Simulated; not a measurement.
## Ag3Sb (model cell, started as anti-ReO3 type), mode at Γ of 54.9i cm⁻¹, pattern of space group no. 160: energy from the parent against largest atomic shift, fitted and tested on a withheld row

System: Ag3Sb (model cell, started as anti-ReO3 type), mode at Γ of 54.9i cm⁻¹, pattern of space group no. 160, 1 Sb and 3 Ag in the cell. Cell as run: a = 5.280, b = 5.280, c = 5.280 Å, angles 90.0, 90.0, 90.0°, 4 atoms. From the study “Ag3Sb (model cell, started as anti-ReO3 type): a soft mode frozen in”.

Method: DFT r2SCAN, scalar-relativistic, plane waves, PAW. Settings shared by all rows: cutoff 500 eV. Each path keeps the symmetry of its pattern, so a lower phase may lie along a pattern not tried. The volume moved by more than a tenth on the k mesh of the start, so the energy gain is rough. Spin-orbit coupling is left out, which can matter for the heavy elements here. The starting cell was built on a prototype and not taken from a measurement, so the phase need not exist.

Results; the value marked ? is withheld:

```csv
largest atomic shift (Å),energy from the parent (meV/atom)
0,0.00
0.04,-0.98
0.08,-3.87
0.14,-11.40
0.22,-25.88
0.32,?
0.45,-65.36
0.6,-35.76
```

**Question.** Fit the rows given and predict the energy from the parent at largest atomic shift = 0.32 Å.

**Law.** Measured from the parent, where it is zero, the energy is expanded in even powers of the amplitude, as for a mode whose two signs are alike. In symbols, E = c2 u² + c4 u⁴ + c6 u⁶, with energy from the parent in meV/atom.

**Fit.** Least squares on 6 rows gives c2 = -602.329, c4 = 1359.5 and c6 = 104.722.

```csv
largest atomic shift (Å),computed,fit,computed − fit
0.04,-0.98,-0.960,-0.020
0.08,-3.87,-3.799,-0.071
0.14,-11.40,-11.283,-0.117
0.22,-25.88,-25.956,0.076
0.45,-65.36,-65.354,-0.006
0.6,-35.76,-35.761,0.001
```

The quadratic term is negative, so the parent is unstable along this mode; the fit's minimum lies at u = 0.465 Å, 65.6 meV/atom down.

**Prediction.** At largest atomic shift = 0.32 Å the law predicts -47.311 meV/atom. The computed value is -46.79 meV/atom, 0.521 above the prediction (1.1 % of it). The row lies between fitted rows, so this is an interpolation. The miss is 8.1 times the rms residual of the fit, 0.065.

Wall times in the study that this comes from, which may hold more runs than are used here (r2SCAN, Ag3Sb, 4 atoms, cutoff 500 eV), all on 4 threads of Arm Neoverse V2, shared host:

| run | k-mesh | runs | wall time |
| --- | --- | --- | --- |
| SCF | 4×4×4 | 1 | 3.4 s |
| cell relaxation | 4×4×4 | 1 | 20 s |
| cell relaxation | 6×6×6 | 3 | 11 to 84 s each |
| SCF | 6×6×6 | 17 | 3.5 to 15 s each |
| DFPT phonons | 6×6×6 | 1 | 4.2 min |
| cell relaxation | 8×8×8 | 1 | 81 s |
| DFPT phonons | 8×8×8 | 1 | 21 min |

[Logs are printed without paths, hosts, clocks, repeated set-up lines and the standing remarks that a program may print on its own settings, such as how far it seeks lower states.]

[Hosts, paths, dates, database ids (printed as entryN), source tags and the programs' standing remarks are cut or masked in the printed files.]
